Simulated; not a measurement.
# Na on a BP sheet in every 18 sites: bands and core levels, part 5 of 5

Aim: core-level components, unfolded bands and work function of Na on a BP sheet in every 18 sites.

DFT, PBE, plane-wave PAW, default files, scalar-relativistic (the session's first sound run).

So far, work function, upper face (eV): step 3 (relaxation) 1.95; step 4 (bands, DOS and potential) 2.06. Also gap on the path (eV): step 2 (the plain sheet) 0.894.

### Step 6. With RPBE

This step: DFT, RPBE, plane-wave PAW, default files, scalar-relativistic.

The run is repeated with RPBE on the same cell, to see how much the levels hang on the functional.

The input, input.yaml:

```yaml
crystal:
  lattice:
    - [9.63, 0.0, 0.0]
    - [-4.815, 8.3398246384, 0.0]
    - [0.0, 0.0, 16.1467536359]
  atoms:
    - { symbol: Na, position: [-0.0007297864, 0.6669808545, 0.5681409143], spin: 0.3 }
    - { symbol: P, position: [0.5547092829, 0.7778257428, 0.4374701614] }
    - { symbol: P, position: [0.8873796231, 0.4432070439, 0.4294260634], spin: 0.3 }
    - { symbol: P, position: [0.887452665, 0.7787589107, 0.4292025016], spin: 0.3 }
    - { symbol: B, position: [0.4436724988, 0.2224566685, 0.4379156819] }
    - { symbol: B, position: [0.7765704016, 0.5555399374, 0.4331852441], spin: 0.3 }
    - { symbol: P, position: [0.8881710445, 0.1113294931, 0.4375692931] }
    - { symbol: P, position: [0.2217111544, 0.1117957635, 0.4381478035] }
    - { symbol: P, position: [0.5543687946, 0.444441273, 0.4380466659], spin: 0.3 }
    - { symbol: B, position: [0.4435600184, 0.5555231782, 0.4377103652] }
    - { symbol: B, position: [0.1104507996, 0.2224330474, 0.4378210335] }
    - { symbol: B, position: [0.4445899989, 0.8894383054, 0.4370444692] }
    - { symbol: B, position: [0.1106171394, 0.8895479145, 0.4332693622] }
    - { symbol: P, position: [0.5547413409, 0.1113187423, 0.4376555138] }
    - { symbol: P, position: [0.2228684169, 0.7786608724, 0.4293617977] }
    - { symbol: P, position: [0.2216318181, 0.4444112207, 0.4379708857] }
    - { symbol: B, position: [0.1105769208, 0.5554579621, 0.4330933513] }
    - { symbol: B, position: [0.7765548013, 0.2214413994, 0.4370477513] }
    - { symbol: B, position: [0.7765116722, 0.8894768253, 0.4369373278] }
magnetization:
  spin_polarized: true
kpoints:
  mp_grid: { grid: [6, 6, 1] }
scf:
  occupations: { method: fermi_dirac, width: 0.03 }
  n_extra_bands: 15
hamiltonian:
  xc: rpbe
  pseudopotentials: { kind: paw }
output:
  forces: true
  write_potential: true
  volumetric_format: []
  eigenstates:
    kpoints:
      - [0.0, 0.0, 0.0]
      - [-0.0625, -0.0625, 0.0]
      - [-0.125, -0.125, 0.0]
      - [-0.1875, -0.1875, 0.0]
      - [-0.25, -0.25, 0.0]
      - [-0.3125, -0.3125, 0.0]
      # [... 29 more points ...]
      - [0.125, -0.25, 0.0]
      - [0.0625, -0.125, 0.0]
    e_range: [-10.0, 5.0]
    unfold: { supercell_matrix: [[3, 0, 0], [0, 3, 0], [0, 0, 1]] }
efield:
  axis: 3
  dipole_correction: true
```

The run is started by

```bash
> dft run input.yaml --threads 8 --pin off --max-ram 12288MiB --backend cpu --events-out ev --progress --plain --runs-dir out
```

Numbers of over 12 decimals in the logs are rounded to 6 here.

The program printed:

```text
[...]
Crystal: 19 atoms, lattice volume = 1296.786 Å³
Basis set: ecut = 420 eV, 25355 PW (Γ), exchange–correlation on 144×144×216 points (8 copies of the dense FFT grid, shifted against one another)
Bands: 56, of which v1, the nominal top of the filled ones, is band 41 counted from 1 (40 counted from 0)
Symmetry: 1 space group operations
k-points: 20 of 36 (time reversal used)
[...]
Starting moments: Σ|m| = 1.5 μB on 5 of 19 sites
[...]
SCF iter   1: F=—  HF=-9742.668731 eV  |F-HF|=—  |Δ(HF+E_count)|=         —  Δρ=1.93e-2 (↑1.88e-2 ↓1.93e-2)  dr2=2.40e1  dr2_m=2.06e-1  M=0.081 μB ∫|m|=0.240 μB  β_m=0.30  ethr=3.10e-3  p=0.000 e·Å  D=1.37e-7 V/Å  ΔV_dip=-0.00 eV  dr2_dipole=1.61e-1  V_vac-E_F(+/−)=6.02/6.02 eV  ⟨swp⟩=12.8  Hψ=14425  notcnv=0  defer=11
[...]
SCF iter  15: F=-9734.177903 eV  HF=-9734.177903 eV  |F-HF|=4.55e-11  |Δ(HF+E_count)|=  5.51e-10  Δρ=4.61e-8 (↑4.26e-8 ↓4.61e-8)  dr2=3.50e-11  dr2_m=2.04e-11  M=-0.000 μB ∫|m|=0.000 μB  ethr=1.00e-12  p=0.853 e·Å  D=1.19e-1 V/Å  ΔV_dip=-1.92 eV  dr2_dipole=7.31e-14  V_vac-E_F(+/−)=1.96/3.88 eV  ⟨swp⟩=9.5  Hψ=12754  notcnv=0
SCF 1 converged in 15 iterations: F = -9734.177903 eV  dr2 = 3.50e-11
[...]
SCF converged after 15 iterations
Magnetization: -0.0000 μB (40.5000 up, 40.5000 down)
Absolute magnetization: 0.0000 μB (∫|ρ↑−ρ↓|, with the PAW one-centre terms)
[...]
Per-site moments (μB) at R_I (Å): [(3.680318573547241e-8, 1.180349), (7.86227206519794e-8, 0.762808), (-5.212568975524512e-7, 0.764600), (-5.209503905151101e-7, 0.764284), (-2.618179322057798e-7, 0.763589), (1.0238931728202481e-6, 0.765098), (4.498130692751967e-7, 0.762798), (4.0826083851064583e-7, 0.763371), (-4.609593675307469e-7, 0.763347), (-2.52822806151257e-7, 0.763347), (-6.790587500583535e-7, 0.763371), (3.3340048818278413e-7, 0.762808), (-6.759497706999976e-9, 0.765262), (8.402992550319212e-8, 0.763095), (-6.531136895111779e-8, 0.764476), (4.071369607282125e-7, 0.763475), (-8.08438640892453e-9, 0.764759), (-2.8664959277359963e-7, 0.762798), (-2.82201077491431e-7, 0.763054)]
Free energy (F): -9734.177903 eV
[...]
Internal energy: -9734.169238 eV  (E = F + TS)
E sigma→0 (E₀):  -9734.173571 eV
Entropy (-TS):   -0.008665 eV (-0.456 meV/atom)
Fermi energy:    -0.636617 eV
Dipole field:    D = 0.118975 V/Å  (p = 0.852637 e·Å, saw-weighted, corrected)
Work function:   Φ+ = 1.9565 eV   Φ− = 3.8776 eV
[...]
--- Forces (eV/Å), atoms counted from 1 ---
  atom   1  Na    -0.00074595    -0.00016458     0.11294007
  atom   2  P      0.00795356    -0.01799115     0.00179214
  atom   3  P      0.00712758     0.01414323    -0.04215653
  atom   4  P      0.02442462    -0.02427394    -0.03750115
  atom   5  B      0.04107376    -0.02131085     0.00235988
  atom   6  B     -0.01184852     0.00293434    -0.02729383
  atom   7  P      0.01915742    -0.00589510     0.00134991
  atom   8  P      0.00774819    -0.05074771     0.01455898
  atom   9  P      0.04002305     0.00930460     0.01407557
  atom  10  B     -0.00342057     0.07157779     0.00603549
  atom  11  B     -0.05832079    -0.02214834     0.00379312
  atom  12  B      0.03605663     0.04289715     0.00794925
  atom  13  B     -0.00580339     0.01773146    -0.02999337
  atom  14  P      0.00019149    -0.00798676     0.00215108
  atom  15  P     -0.01252982    -0.01392145    -0.04081397
  atom  16  P     -0.02275141     0.00614694     0.01337023
  atom  17  B     -0.00651759     0.00486686    -0.02254783
  atom  18  B     -0.01147728    -0.04355475     0.00970838
  atom  19  B     -0.05034107     0.03839227     0.01022751
  max |Σ_I F_I| component: 4.91e-6 eV/Å
--- Band table (eV; the first three rows and the last of 40) ---
  k-point 0 ↑: bands = [... 37 lower, -3.4270, -1.9604, -1.9603, -1.0037, -1.0034, -0.1163, 1.2393, 1.3174, ... 11 higher]
  k-point 1 ↑: bands = [... 37 lower, -3.5276, -2.2135, -2.2095, -0.7724, -0.7705, -0.0967, 0.6461, 1.0864, ... 11 higher]
  k-point 2 ↑: bands = [... 37 lower, -3.2188, -2.6753, -2.6716, -0.3604, -0.3470, -0.1528, -0.0033, 0.5927, ... 11 higher]
  k-point 19 ↓: bands = [... 37 lower, -3.1143, -3.0946, -2.9254, -0.4748, -0.0662, 0.0770, 0.0990, 0.1515, ... 11 higher]
```

Run time: 3.9 min. Hardware: 8 threads of Arm Neoverse V2, shared host; peak memory 5.7 GiB; 30 min of CPU time.

Numbers from this step:

- free energy: -9734.1779 eV
- energy at zero smearing: -9734.1736 eV
- smearing term TS: 0.008665 eV
- Fermi energy: -0.6366 eV
- work function, upper face: 1.956 eV
- work function, lower face: 3.878 eV

A(k,E), total, spin up over k along the path and E. Zero: Fermi level.

Values in eV⁻¹, 12 rows by 16 columns, each cell a mean:
```
0.04 0.11 0.59 0.13 0.38 0.38 0.26 0.31 0.45 0.55 1.02 1.01 0.79 0.35 0.05 0.04
0.12 0.60 0.17 0.11 0.24 0.43 0.50 0.48 0.36 0.17 0.13 0.66 0.50 0.36 0.21 0.10
0.78 0.26 0.04 0.03 0.06 0.10 0.13 0.12 0.08 0.05 0.05 0.13 0.52 0.59 0.70 0.80
0.74 0.17 0.03 0.02 0.03 0.05 0.08 0.07 0.05 0.03 0.04 0.06 0.11 0.14 0.37 0.79
0.20 0.64 0.15 0.05 0.06 0.17 0.60 0.38 0.11 0.06 0.06 0.34 0.73 0.75 0.55 0.16
0.04 0.14 0.65 0.22 0.35 1.21 1.16 1.32 0.90 0.34 0.48 0.57 0.18 0.12 0.06 0.04
0.04 0.04 0.17 0.96 1.24 0.58 0.15 0.24 0.79 1.23 1.17 0.58 0.36 0.11 0.04 0.04
0.03 0.05 0.34 0.73 1.02 0.77 0.72 0.74 0.94 0.64 0.18 0.37 0.56 0.64 0.07 0.03
0.08 0.39 0.61 0.60 0.17 0.11 0.16 0.14 0.10 0.46 0.16 0.05 0.05 0.22 0.55 0.09
0.76 0.53 0.51 0.29 0.04 0.03 0.03 0.03 0.03 0.13 0.49 0.06 0.03 0.04 0.33 0.75
0.25 0.55 0.41 0.04 0.02 0.02 0.02 0.02 0.02 0.02 0.31 0.39 0.06 0.07 0.12 0.23
0.74 0.37 0.04 0.02 0.01 0.01 0.01 0.01 0.01 0.01 0.04 0.47 0.71 0.73 0.76 0.76
```
Columns: k along the path (Å⁻¹) from 0 to 3.09; rows upwards: E (eV) from -9.7 to 2.19.

Peaks of A(k,E) at the labelled points: for each region the eleven nearest the zero at most, each over 6 % of that point's highest, less those above the energy where the solved bands run out; weight and spread sum the levels within three half widths or 0.3 eV, so near peaks share levels. Peaks of the spectral function:

| point | weight on | E (eV) | A (1/eV) | weight near the peak | rms spread of levels (eV) |
| --- | --- | --- | --- | --- | --- |
| K | total | -9.12 | 3.207 | 1.986 | 0 |
| K | total | -7.42 | 3.101 | 2.006 | 0.067 |
| K | total | -1.32 | 3.237 | 1.947 | 0 |
| K | total | -0.36 | 3.279 | 1.978 | 0 |
| Γ | total | -5.48 | 3.106 | 1.929 | 0 |
| Γ | total | -2.8 | 6.32 | 3.955 | 0.003 |
| Γ | total | 0.52 | 2.142 | 1.311 | 0 |
| M | total | -9.54 | 3.162 | 1.984 | 0 |
| M | total | -4.8 | 3.196 | 2.002 | 0.026 |
| M | total | -2.3 | 2.749 | 1.983 | 0.149 |
| M | total | 0.16 | 3.136 | 2.02 | 0.122 |
| M | total | 1.66 | 3.225 | 2.003 | 0.042 |

From the Fermi level. Table of planar mean, electrostatic potential by z:

| z (Å) | planar mean, electrostatic potential (eV) |
| --- | --- |
| 0.00 | 2.94 |
| 0.45 | 3.48 |
| 0.90 | 3.88 |
| 1.35 | 3.88 |
| 1.79 | 3.88 |
| 2.09 | 3.88 |
| 2.54 | 3.88 |
| 2.99 | 3.88 |
| 3.44 | 3.88 |
| 3.89 | 3.87 |
| 4.34 | 3.86 |
| 4.78 | 3.79 |
| 5.23 | 3.55 |
| 5.68 | 2.61 |
| 5.98 | 0.795 |
| 6.43 | -7.45 |
| 6.88 | -20.2 |
| 7.33 | -17.2 |
| 7.77 | -3.77 |
| 8.22 | 1.38 |
| 8.67 | 2.09 |
| 9.12 | 1.40 |
| 9.57 | 1.61 |
| 10.02 | 1.92 |
| 10.32 | 1.94 |
| 10.76 | 1.95 |
| 11.21 | 1.96 |
| 11.66 | 1.96 |
| 12.11 | 1.96 |
| 12.56 | 1.96 |
| 13.01 | 1.96 |
| 13.46 | 1.96 |
| 13.90 | 1.96 |
| 14.20 | 1.96 |
| 14.65 | 1.96 |
| 15.10 | 1.96 |
| 15.55 | 2.23 |
| 16.00 | 2.76 |

Levels are drawn here with a half width of 0.2 eV, so heights of A(k,E) don't compare between steps with other widths.

Side by side:

| quantity | this run | base run | difference |
| --- | --- | --- | --- |
| work function, upper face (eV) | 1.9565 | 2.0608 | -0.104 |
| work function, lower face (eV) | 3.8776 | 3.9782 | -0.101 |

The two runs differ clearly in the work function, upper face: 1.96 eV against 2.06 eV.

No moment survives the cycle: this start ends non-magnetic.

### Step 7. Constant-energy maps

This step: DFT, PBE, plane-wave PAW, default files, scalar-relativistic.

Analysers record intensity over the zone at fixed energy, so the same weights are taken on a square grid of wave vectors.

input.yaml, as its differences from that of step 6:

```diff
@@ -31,5 +31,5 @@
   occupations: { method: fermi_dirac, width: 0.03 }
-  n_extra_bands: 15
+  n_extra_bands: 12
 hamiltonian:
-  xc: rpbe
+  xc: pbe
   pseudopotentials: { kind: paw }
@@ -41,12 +41,12 @@
     kpoints:
+      - [-0.1472596, 0.2140483, 0.0]
+      - [0.1211477, 0.0798448, 0.0]
+      - [0.3895553, -0.054359, 0.0]
+      - [-0.3420374, -0.1885628, 0.0]
+      - [-0.0736298, -0.3227666, 0.0]
+      - [0.1947775, -0.4569701, 0.0]
+      # [... 137 more points ...]
+      - [-0.2684076, 0.1342038, 0.0]
       - [0.0, 0.0, 0.0]
-      - [-0.0625, -0.0625, 0.0]
-      - [-0.125, -0.125, 0.0]
-      - [-0.1875, -0.1875, 0.0]
-      - [-0.25, -0.25, 0.0]
-      - [-0.3125, -0.3125, 0.0]
-      # [... 29 more points ...]
-      - [0.125, -0.25, 0.0]
-      - [0.0625, -0.125, 0.0]
-    e_range: [-10.0, 5.0]
+    e_range: [-3.0, 1.5]
     unfold: { supercell_matrix: [[3, 0, 0], [0, 3, 0], [0, 0, 1]] }
```

The program printed:

```text
[...]
Crystal: 19 atoms, lattice volume = 1296.786 Å³
Basis set: ecut = 420 eV, 25355 PW (Γ), exchange–correlation on 144×144×216 points (8 copies of the dense FFT grid, shifted against one another)
Bands: 53, of which v1, the nominal top of the filled ones, is band 41 counted from 1 (40 counted from 0)
Symmetry: 1 space group operations
k-points: 20 of 36 (time reversal used)
[...]
Starting moments: Σ|m| = 1.5 μB on 5 of 19 sites
[...]
SCF iter   1: F=—  HF=-9700.506929 eV  |F-HF|=—  |Δ(HF+E_count)|=         —  Δρ=1.95e-2 (↑1.90e-2 ↓1.95e-2)  dr2=2.47e1  dr2_m=2.06e-1  M=0.080 μB ∫|m|=0.234 μB  β_m=0.30  ethr=3.10e-3  p=0.000 e·Å  D=1.37e-7 V/Å  ΔV_dip=-0.00 eV  dr2_dipole=1.59e-1  V_vac-E_F(+/−)=6.10/6.10 eV  ⟨swp⟩=10.8  Hψ=12584  notcnv=0
[...]
SCF iter  15: F=-9691.526005 eV  HF=-9691.526005 eV  |F-HF|=3.64e-12  |Δ(HF+E_count)|=  4.80e-10  Δρ=3.51e-8 (↑3.32e-8 ↓3.51e-8)  dr2=3.28e-11  dr2_m=1.08e-11  M=0.000 μB ∫|m|=0.000 μB  ethr=1.00e-12  p=0.851 e·Å  D=1.19e-1 V/Å  ΔV_dip=-1.92 eV  dr2_dipole=1.42e-13  V_vac-E_F(+/−)=2.06/3.98 eV  ⟨swp⟩=9.3  Hψ=12384  notcnv=0
SCF 1 converged in 15 iterations: F = -9691.526005 eV  dr2 = 3.28e-11
[...]
SCF converged after 15 iterations
Magnetization: 0.0000 μB (40.5000 up, 40.5000 down)
Absolute magnetization: 0.0000 μB (∫|ρ↑−ρ↓|, with the PAW one-centre terms)
[...]
Per-site moments (μB) at R_I (Å): [(3.625136966216284e-8, 1.180349), (-3.4580064544701533e-8, 0.762808), (-4.2304062019958964e-7, 0.764600), (-4.2334823146369477e-7, 0.764284), (-6.597434947802128e-9, 0.763589), (9.229705501101994e-7, 0.765098), (2.1027291875991856e-7, 0.762798), (1.7883262879587422e-7, 0.763371), (-3.851934133150898e-7, 0.763347), (-9.22934456742681e-10, 0.763347), (-2.6841165604520517e-7, 0.763371) [...]
Free energy (F): -9691.526005 eV
[...]
Internal energy: -9691.517106 eV  (E = F + TS)
E sigma→0 (E₀):  -9691.521556 eV
Entropy (-TS):   -0.008898 eV (-0.468 meV/atom)
Fermi energy:    -0.737948 eV
Dipole field:    D = 0.118749 V/Å  (p = 0.851016 e·Å, saw-weighted, corrected)
Work function:   Φ+ = 2.0608 eV   Φ− = 3.9782 eV
[...]
--- Forces (eV/Å), atoms counted from 1 ---
  atom   1  Na    -0.00069179    -0.00015724    -0.00518063
  atom   2  P      0.00779224    -0.01579476    -0.00200912
  atom   3  P      0.00701420     0.02549768    -0.00167013
  atom   4  P      0.03399103    -0.02969199     0.00409985
  atom   5  B      0.03973363    -0.02060274     0.00361536
  atom   6  B     -0.00284834     0.00786292    -0.01239012
  atom   7  P      0.01721132    -0.00672225    -0.00276193
  atom   8  P      0.00762195    -0.04725713     0.00527494
  atom   9  P      0.03700067     0.00776954     0.00504111
  atom  10  B     -0.00334057     0.06974516     0.00754825
  atom  11  B     -0.05672361    -0.02138322     0.00516800
  atom  12  B      0.03464707     0.04174151     0.00299272
  atom  13  B     -0.00572759     0.00723848    -0.01531944
  atom  14  P      0.00181690    -0.00874908    -0.00208928
  atom  15  P     -0.02234170    -0.01943109     0.00011389
  atom  16  P     -0.01998137     0.00465181     0.00448898
  atom  17  B     -0.01516206     0.00983500    -0.00720236
  atom  18  B     -0.01131120    -0.04190982     0.00492025
  atom  19  B     -0.04870083     0.03735720     0.00536564
  max |Σ_I F_I| component: 5.99e-6 eV/Å
--- Band table (eV; the first three rows and the last of 40) ---
  k-point 0 ↑: bands = [... 37 lower, -3.5204, -2.0349, -2.0348, -1.1061, -1.1059, -0.0137, 1.1310, 1.2067, ... 8 higher]
  k-point 1 ↑: bands = [... 37 lower, -3.6206, -2.2930, -2.2889, -0.8715, -0.8695, 0.0059, 0.5424, 0.9823, ... 8 higher]
  k-point 2 ↑: bands = [... 37 lower, -3.3041, -2.7592, -2.7554, -0.4571, -0.4458, -0.2369, 0.0756, 0.4897, ... 8 higher]
  k-point 19 ↓: bands = [... 37 lower, -3.2012, -3.1818, -3.0082, -0.5842, -0.0854, -0.0222, 0.0490, 0.0780, ... 8 higher]
```

Run time: 8.6 min. Hardware: 8 threads; peak memory 10 GiB; 68 min of CPU time.

Numbers from this step:

```
free energy               : -9691.5260 eV
energy at zero smearing   : -9691.5216 eV
smearing term TS          : 0.008898 eV
Fermi energy              : -0.7379 eV
work function, upper face : 2.061 eV
work function, lower face : 3.978 eV
```

A(k, E = +0.00 eV), total over kx and ky. Zero: Fermi level; centre [0, 0, 0]; axes [1, 0, 0], [0, 1, 0].

Ten even steps from '0' (0.0 eV⁻¹) to '9' (12.3 eV⁻¹):
```
00000000000000000
00000900000900000
00000500000500000
00000000000000000
00000000000000000
00000000000000000
00000000000000000
04000000000000040
00000000000000000
04000000000000040
00000000000000000
00000000000000000
00000000000000000
00000000000000000
00000500000500000
00000900000900000
00000000000000000
```
Columns: kx (Å⁻¹) from -1.40 to 1.40; rows upwards: ky (Å⁻¹) from -1.40 to 1.40.

A(k, E = -0.50 eV), total over kx and ky. Zero: Fermi level; centre [0, 0, 0]; axes [1, 0, 0], [0, 1, 0].

Values in eV⁻¹, 12 rows by 16 columns, each cell a mean:
```
0.003 0.004 0.030 0.097 0.143 0.051 0.027 0.022 0.022 0.027 0.051 0.144 0.098 0.030 0.004 0.003
0.003 0.004 0.023 0.158 0.390 0.129 0.064 0.055 0.055 0.064 0.129 0.389 0.158 0.023 0.004 0.003
0.003 0.006 0.033 0.088 0.102 0.036 0.020 0.016 0.016 0.020 0.036 0.101 0.087 0.032 0.006 0.003
0.003 0.022 0.056 0.055 0.016 0.002 0.002 0.003 0.003 0.002 0.002 0.015 0.054 0.056 0.022 0.003
0.021 0.057 0.066 0.023 0.005 0.003 0.005 0.007 0.007 0.005 0.003 0.005 0.022 0.066 0.056 0.021
0.224 0.266 0.039 0.006 0.002 0.005 0.009 0.017 0.017 0.009 0.005 0.002 0.006 0.039 0.265 0.224
0.224 0.265 0.039 0.006 0.002 0.005 0.009 0.017 0.017 0.009 0.005 0.002 0.006 0.039 0.266 0.224
0.021 0.056 0.066 0.022 0.005 0.003 0.005 0.007 0.007 0.005 0.003 0.005 0.023 0.066 0.057 0.021
0.003 0.022 0.056 0.054 0.015 0.002 0.002 0.003 0.003 0.002 0.002 0.016 0.055 0.056 0.022 0.003
0.003 0.006 0.032 0.087 0.101 0.036 0.020 0.016 0.016 0.020 0.036 0.102 0.088 0.033 0.006 0.003
0.003 0.004 0.023 0.158 0.389 0.129 0.064 0.055 0.055 0.064 0.129 0.390 0.158 0.023 0.004 0.003
0.003 0.004 0.030 0.098 0.144 0.051 0.027 0.022 0.022 0.027 0.051 0.143 0.097 0.030 0.004 0.003
```
Columns: kx (Å⁻¹) from -1.40 to 1.40; rows upwards: ky (Å⁻¹) from -1.40 to 1.40.

Levels are drawn here with a half width of 0.05 eV, so heights of A(k,E) don't compare between steps with other widths.

In the map at +0.00 eV the intensity peaks 1.33 Å⁻¹ from the map's centre (the map runs past the first zone), and 4 % of the points pass 30 % of that peak; the grid step of 0.18 Å⁻¹ is coarse against sharp contours.

### Step 8. Results

| Property | Result |
| --- | --- |
| work function | 2.06 eV (other face 3.98 eV) |
| P core shifts among the listed atoms, from the last listed one | +0.00 to +0.15 eV |
| B core shifts among the listed atoms, from the last listed one | -0.00 to +0.06 eV |

What this shows: The Fermi level of Na on a BP sheet in every 18 sites lies 2.06 eV (other face 3.98 eV) below the vacuum. Core shifts: P +0.00 to +0.15 eV; B -0.00 to +0.06 eV. At 21.2 eV the valence spectrum has its highest listed peaks within 10.8 eV at 0.1 eV (B 2p), 3.1 eV (B 2p), 4.8 eV (B 2p), 6.6 eV (B 2p) and 9.0 eV (mixed, B 2s leading). At 1486.7 eV the valence spectrum has its highest listed peaks within 13 eV at 3.0 eV (P 3p), 4.8 eV (P 3p), 6.7 eV (P 3p), 9.0 eV (mixed, P 3p leading) and 12.2 eV (P 3s). The shell named is the one with most of the intensity, cross sections included, not always the one with most states there. In the main run, from 1486.7 eV towards hard X-rays the P 3s share grows by 29 points, as its cross section falls more slowly with photon energy than those of the shells it gains on. With RPBE, the work function moves from 2.06 to 1.96 eV.

[Logs are printed without paths, hosts, clocks, repeated set-up lines and the standing remarks that a program may print on its own settings, such as how far it seeks lower states.]

[Hosts, paths, dates, database ids (printed as entryN), source tags and the programs' standing remarks are cut or masked in the printed files.]

[Maps of the electrostatic potential energy from the program leave out the sawtooth potential of an applied field or a dipole correction, so their vacuum need not be flat; work functions include it.]
